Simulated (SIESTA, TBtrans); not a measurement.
**Green-function transport: 3 layers of MgO(001) between ordered FeCo, Co at both faces (100) leads (relaxed at zero bias, lead layers held)**

Aim: how much does the transmission of 3 layers of MgO(001) between ordered FeCo, Co at both faces (100) leads (relaxed at zero bias, lead layers held) hang on the level of theory, and what does each level cost? The current runs along the third cell vector; the first and last atoms are layers of the leads.

Calculated with SIESTA 5.4.2 and TBtrans 5.4.2; PBE, numerical atomic orbitals (DZP), PseudoDojo norm-conserving files converted to PSML; other levels are named step by step, in the first sound run; inputs show where later runs differ.

**1. The starting structure**

The cell holds 23 atoms: 8 Fe, 9 Co, 3 O and 3 Mg. Cell: a = 2.857 Å, b = 2.857 Å, c = 31.216 Å, α = 90.0°, β = 90.0°, γ = 90.0°. Regions: left electrode layer, 6 atoms (3 Fe and 3 Co); scattering region, 11 atoms (2 Fe, 3 Co, 3 O and 3 Mg); right electrode layer, 6 atoms (3 Fe and 3 Co). The structure's axis is c.

**2. Relaxing the channel**

The cell was put together by a script, and a conductance hangs on how the channel binds, so the channel relaxes first, in a cell of fixed length. The input lists the atoms that are held; the electrode layers are among them, since they must match the electrode run.

File RELAX.fdf:

```
SystemLabel RELAX
NumberOfAtoms 23
NumberOfSpecies 4
%block ChemicalSpeciesLabel
  1 26 Fe
  2 27 Co
  3 8 O
  4 12 Mg
%endblock ChemicalSpeciesLabel
LatticeConstant 1.0 Ang
%block LatticeVectors
  2.857000 0.000000 0.000000
  0.000000 2.857000 0.000000
  0.000000 0.000000 31.216000
%endblock LatticeVectors
AtomicCoordinatesFormat Ang
%block AtomicCoordinatesAndAtomicSpecies
  0.000000 0.000000 0.714250 1
  1.428500 1.428500 2.142750 2
  0.000000 0.000000 3.571250 1
  1.428500 1.428500 4.999750 2
  0.000000 0.000000 6.428250 1
  1.428500 1.428500 7.856750 2
  0.000000 0.000000 9.285250 1
  1.428500 1.428500 10.713750 2
  1.428500 1.428500 12.713750 3
  0.000000 0.000000 12.713750 4
  0.000000 0.000000 14.893750 3
  1.428500 1.428500 14.893750 4
  1.428500 1.428500 17.073750 3
  0.000000 0.000000 17.073750 4
  1.428500 1.428500 19.073750 2
  0.000000 0.000000 20.502250 1
  1.428500 1.428500 21.930750 2
  0.000000 0.000000 23.359250 1
  1.428500 1.428500 24.787750 2
  0.000000 0.000000 26.216250 1
  1.428500 1.428500 27.644750 2
  0.000000 0.000000 29.073250 1
  1.428500 1.428500 30.501750 2
%endblock AtomicCoordinatesAndAtomicSpecies
%block DM.InitSpin
  1 2.60
  2 1.80
  3 2.60
  4 1.80
  5 2.60
  6 1.80
  7 2.60
  8 1.80
  15 1.80
  16 2.60
  17 1.80
  18 2.60
  19 1.80
  20 2.60
  21 1.80
  22 2.60
  23 1.80
%endblock DM.InitSpin
XC.Functional GGA
XC.Authors PBE
PAO.BasisSize DZP
PAO.EnergyShift 0.01 Ry
PAO.SplitNorm 0.15
Mesh.Cutoff 200 Ry
ElectronicTemperature 1200 K
Spin polarized
MaxSCFIterations 100
SCF.MustConverge false
SCF.DM.Tolerance 0.001
SCF.H.Tolerance 0.01 eV
SCF.Mixer.Method Pulay
SCF.Mixer.Weight 0.1
SCF.Mixer.History 8
WriteMullikenPop 1
%block kgrid.MonkhorstPack
  4 0 0 0.0
  0 4 0 0.0
  0 0 1 0.0
%endblock kgrid.MonkhorstPack
Diag.ParallelOverK true
MD.TypeOfRun Broyden
MD.Steps 14
MD.MaxForceTol 0.1 eV/Ang
MD.MaxDispl 0.15 Ang
Geometry.Must.Converge false
WriteForces true
WriteMDXmol true
%block Geometry.Constraints
  atom [1 -- 6]
  atom [18 -- 23]
%endblock Geometry.Constraints
```

On the command line:

```bash
$ OMP_NUM_THREADS=1 mpirun -n 4 siesta RELAX.fdf > relax.out
```

The log of the run:

```text
[set-up: chosen lines alone; mixer, timer, moment and ruler lines and repeats of a warning are left out throughout]
                           *  WELCOME TO SIESTA  *
reinit: Reading from file RELAX.fdf
reinit: System Label: RELAX
Semicore shell(s) with  8 electrons included in the valence for Fe
Semicore shell(s) with  8 electrons included in the valence for Co
Semicore shell(s) with  8 electrons included in the valence for Mg
%block PAO.Basis                 # Define Basis set
# WARNING: This information might be incomplete!
Fe                    5                    # Species label, number of l-shells
 n=3   0   1                         # n, l, Nzeta
   2.379
   1.000
 n=4   0   2                         # n, l, Nzeta
   6.575      4.796
   1.000      1.000
 n=3   1   1                         # n, l, Nzeta
   2.635
   1.000
 n=4   1   1                         # n, l, Nzeta
   6.575
   1.000
 n=3   2   2                         # n, l, Nzeta
   4.098      2.575
   1.000      1.000
Co                    5                    # Species label, number of l-shells
 n=3   0   1                         # n, l, Nzeta
   2.290
   1.000
 n=4   0   2                         # n, l, Nzeta
   6.393      4.640
   1.000      1.000
 n=3   1   1                         # n, l, Nzeta
   2.537
   1.000
 n=4   1   1                         # n, l, Nzeta
   6.393
   1.000
 n=3   2   2                         # n, l, Nzeta
   3.921      2.439
   1.000      1.000
O                     2                    # Species label, number of l-shells
 n=2   0   2                         # n, l, Nzeta
   3.532      2.299
   1.000      1.000
 n=2   1   2 P   1                   # n, l, Nzeta, Polarization, NzetaPol
   4.300      2.782
   1.000      1.000
Mg                    4                    # Species label, number of l-shells
 n=2   0   1                         # n, l, Nzeta
   2.332
   1.000
 n=3   0   2                         # n, l, Nzeta
   7.124      5.248
   1.000      1.000
 n=2   1   1                         # n, l, Nzeta
   2.593
   1.000
 n=3   1   1                         # n, l, Nzeta
   7.124
   1.000
%endblock PAO.Basis
siesta: System type = bulk
initatomlists: Number of atoms, orbitals, and projectors:     23   389   369
redata: Spin configuration                          = collinear
redata: Mesh Cutoff                                 =   200.0000 Ry
redata: Max. number of SCF Iter                     =      100
Total number of electrons:   329.000000
siesta: k-grid: Number of k-points = 11
  [ 1 -- 6 ]
  [ 18 -- 23 ]
                        Begin Broyden opt. move =      0
Attempting to read DM from file... Failed...
InitMesh: MESH = 30 x 30 x 270 = 243000
InitMesh: Mesh cutoff (required, used) =   200.000   206.764 Ry
[...]
iscf     Eharris(eV)        E_KS(eV)     FreeEng(eV)     dDmax    Ef(eV) dHmax(eV)
   scf:    1   -70617.750014   -70853.906812   -70854.417688  0.706345 -1.766536 56.348248
   scf:    2    -8109.397162   -50430.503752   -50430.921835  1.059949 -3.119156**********
   scf:    3   -64497.239537   -70510.016394   -70510.708874  0.994461 -2.716486194.362532
   scf:    4   -70854.725785   -70820.386468   -70820.903582  0.281337 -2.718082 69.317069
   scf:    5   -70950.516348   -70908.198830   -70908.585944  0.106098 -3.311342 43.075587
   scf:    6   -70867.774928   -70904.933490   -70905.340058  0.053440 -3.424692 52.470276
   scf:    7   -70948.624241   -70943.299523   -70943.692240  0.122516 -3.761234 10.110852
   scf:    8   -70943.441693   -70945.863499   -70946.277716  0.036373 -3.843982 12.693653
   scf:    9   -70936.477431   -70942.960309   -70943.409220  0.049913 -3.874308 20.253360
   scf:   10   -70937.320301   -70941.414121   -70941.890039  0.045292 -3.935335 21.680604
   scf:   11   -70943.017589   -70947.541621   -70947.920628  0.075296 -3.776540  5.653457
   scf:   12   -70948.079937   -70948.467861   -70948.872867  0.053318 -3.885422  3.798885
[... 189 or more further cycles, with the geometry moves between them ...]
   scf:    8   -70949.465278   -70949.388625   -70949.718249  0.003247 -4.119153  3.609799
   scf:    9   -70949.472141   -70949.433587   -70949.764471  0.002045 -4.114311  2.697774
   scf:   10   -70949.500416   -70949.493360   -70949.828409  0.005798 -4.095914  0.494788
   scf:   11   -70949.487760   -70949.494130   -70949.829348  0.003908 -4.079730  0.613576
   scf:   12   -70949.496123   -70949.496770   -70949.832555  0.001826 -4.079641  0.043063
   scf:   13   -70949.496732   -70949.496831   -70949.832555  0.000437 -4.079183  0.061500
   scf:   14   -70949.496910   -70949.496911   -70949.832636  0.000205 -4.078811  0.032237
   scf:   15   -70949.496970   -70949.496951   -70949.832661  0.000164 -4.078607  0.020726
   scf:   16   -70949.497160   -70949.497065   -70949.832686  0.000289 -4.077993  0.019105
   scf:   17   -70949.497011   -70949.497050   -70949.832688  0.000174 -4.077904  0.027463
   scf:   18   -70949.497095   -70949.497088   -70949.832684  0.000205 -4.077997  0.031799
   scf:   19   -70949.497130   -70949.497115   -70949.832698  0.000108 -4.077788  0.005451
SCF Convergence by DM+H criterion
max |DM_out - DM_in|         :     0.0001077315
max |H_out - H_in|      (eV) :     0.0054509624
SCF cycle converged after 19 iterations
[...]
siesta: E_KS(eV) =           -70949.4971
[...]
Max    0.086315    constrained
[...]
outcoor: Relaxed atomic coordinates (Ang):
[...]
siesta: Final energy (eV):
siesta:  Band Struct. =  -11983.123885
siesta:       Kinetic =   32878.131524
siesta:       Hartree =   36029.248077
siesta:         Edftu =       0.000000
siesta:       Eso     =       0.000000
siesta:    Ext. field =       0.000000
siesta:         Exch. =  -11158.755156
siesta:         Corr. =    -581.747400
siesta:     Bulk bias =       0.000000
siesta:   Exch.-corr. =  -11740.502556
siesta:  Ion-electron = -106643.243891
siesta:       Ion-ion =  -21473.130269
siesta:       Ekinion =       0.000000
siesta: D3 dispersion =       0.000000
siesta:         Total =  -70949.497115
siesta:         Fermi =      -4.077788
siesta: Atomic forces (eV/Ang):
siesta:      1    0.000000   -0.000000    0.035664
siesta:      2   -0.000000    0.000000   -0.010748
siesta:      3    0.000000   -0.000000   -0.010111
siesta:      4   -0.000000    0.000000   -0.006871
siesta:      5    0.000000    0.000000    0.105492
siesta:      6   -0.000000   -0.000000   -0.344787
siesta:      7   -0.000000    0.000000    0.074350
siesta:      8    0.000001   -0.000000   -0.086315
siesta:      9   -0.000000   -0.000001    0.024030
siesta:     10    0.000001    0.000000    0.014359
siesta:     11   -0.000001   -0.000001    0.019537
siesta:     12    0.000000    0.000001   -0.011835
siesta:     13    0.000001   -0.000001    0.003714
siesta:     14   -0.000001   -0.000000   -0.032797
siesta:     15    0.000001   -0.000002    0.080027
siesta:     16   -0.000001    0.000001    0.030267
siesta:     17   -0.000001    0.000000    0.007971
siesta:     18    0.000000   -0.000000    0.092538
siesta:     19    0.000000   -0.000000    0.081589
siesta:     20    0.000000    0.000000   -0.043140
siesta:     21   -0.000000    0.000000    0.006459
siesta:     22   -0.000000    0.000000   -0.022297
siesta:     23    0.000000   -0.000000    0.017896
siesta: ----------------------------------------
siesta:    Tot    0.000001   -0.000001    0.024992
[...]
WARNING: BASIS_ENTHALPY and BASIS_HARRIS_ENTHALPY files are deprecated. They will be removed in future releases.
[...]
Mulliken Atomic Populations:
Atom #   charge [q] valence [e]      Sz [e]  Species
     1     0.008222   15.991778    2.975385  Fe
     2    -0.008837   17.008837    1.777064  Co
     3     0.007937   15.992063    2.972359  Fe
     4    -0.007502   17.007502    1.763741  Co
     5     0.004017   15.995983    2.949977  Fe
     6     0.029663   16.970337    1.710044  Co
     7    -0.110496   16.110496    2.845351  Fe
     8     0.116635   16.883365    1.687837  Co
     9    -0.919140    6.919140    0.022400  O
    10     0.891975    9.108025   -0.051788  Mg
    11    -1.008358    7.008358    0.002051  O
    12     1.002987    8.997013    0.007839  Mg
    13    -0.921364    6.921364    0.022524  O
    14     0.886968    9.113032   -0.053512  Mg
    15     0.108334   16.891666    1.685797  Co
    16    -0.099936   16.099936    2.851702  Fe
    17     0.029894   16.970106    1.708414  Co
    18    -0.009071   16.009071    2.931282  Fe
    19    -0.002902   17.002902    1.755253  Co
    20     0.009071   15.990929    2.970669  Fe
    21    -0.008192   17.008192    1.776012  Co
    22     0.007970   15.992030    2.974372  Fe
    23    -0.007875   17.007875    1.779202  Co
-------------------------------------------
 Total     0.000000               39.063978
[...]
Job completed
Job completed
```

Elapsed: 7.1 min, on 4 MPI ranks of Arm Neoverse V2, shared host; peak memory 1.1 GiB.

The steps of the relaxation:

| step | energy less that of the first step (eV) |
| --- | --- |
| 1 | 0.0000 |
| 2 | -0.2216 |
| 3 | -0.3229 |
| 4 | -0.3469 |
| 5 | -0.3496 |
| 6 | -0.3554 |
| 7 | -0.3616 |

The atoms that moved most (Å):

| atom | dx | dy | dz | length |
| --- | --- | --- | --- | --- |
| Co15 | 0.000 | 0.000 | 0.164 | 0.164 |
| Co8 | 0.000 | 0.000 | -0.133 | 0.133 |
| Mg14 | 0.000 | 0.000 | 0.056 | 0.056 |
| Co17 | 0.000 | 0.000 | 0.050 | 0.050 |
| O9 | 0.000 | 0.000 | 0.031 | 0.031 |
| Mg12 | 0.000 | 0.000 | 0.019 | 0.019 |
| Mg10 | 0.000 | 0.000 | -0.015 | 0.015 |
| Fe7 | 0.000 | 0.000 | 0.012 | 0.012 |

The relaxed structure:

```xyz
23
Lattice="2.8570 0.0000 0.0000 0.0000 2.8570 0.0000 0.0000 0.0000 31.2160" Properties=species:S:1:pos:R:3 pbc="T T T"
Fe    0.0000    0.0000    0.7143
Co    1.4285    1.4285    2.1428
Fe    0.0000    0.0000    3.5713
Co    1.4285    1.4285    4.9998
Fe    0.0000    0.0000    6.4283
Co    1.4285    1.4285    7.8568
Fe    0.0000    0.0000    9.2974
Co    1.4285    1.4285   10.5808
O     1.4285    1.4285   12.7447
Mg    0.0000    0.0000   12.6992
O     0.0000    0.0000   14.9018
Mg    1.4285    1.4285   14.9130
O     1.4285    1.4285   17.0639
Mg    0.0000    0.0000   17.1299
Co    1.4285    1.4285   19.2373
Fe    0.0000    0.0000   20.5043
Co    1.4285    1.4285   21.9803
Fe    0.0000    0.0000   23.3593
Co    1.4285    1.4285   24.7878
Fe    0.0000    0.0000   26.2163
Co    1.4285    1.4285   27.6448
Fe    0.0000    0.0000   29.0733
Co    1.4285    1.4285   30.5018
```

Numbers from this step:

```
free energy                            : -70949.8327 eV
Fermi energy                           : -4.078 eV
orbitals                               : 389
largest force component on a free atom : 0.08632 eV/Å
geometry steps                         : 8
```

Mulliken moment by atom:

```csv
atom,Mulliken moment (μB)
Fe1,2.98
Co2,1.78
Fe3,2.97
Co4,1.76
Fe5,2.95
Co6,1.71
Fe7,2.85
Co8,1.69
O9,0.02
Mg10,-0.05
O11,0.00
Mg12,0.01
O13,0.02
Mg14,-0.05
Co15,1.69
Fe16,2.85
Co17,1.71
Fe18,2.93
Co19,1.75
Fe20,2.97
Co21,1.78
Fe22,2.97
Co23,1.78
```

The path lists 7 of the run's 8 geometries; the energy of the last one is missing from the table. From the first geometry to the last the energy changes by -0.364 eV.

(Part 1 of 4 ends here.)

[Logs are printed without paths, hosts, clocks, repeated set-up lines and the standing remarks that a program may print on its own settings, such as how far it seeks lower states.]

[Hosts, paths, dates, database ids (printed as entryN), source tags and the programs' standing remarks are cut or masked in the printed files.]

[The hand estimate by Mott's formula is printed only where it lies within 25 % of the full integral.]
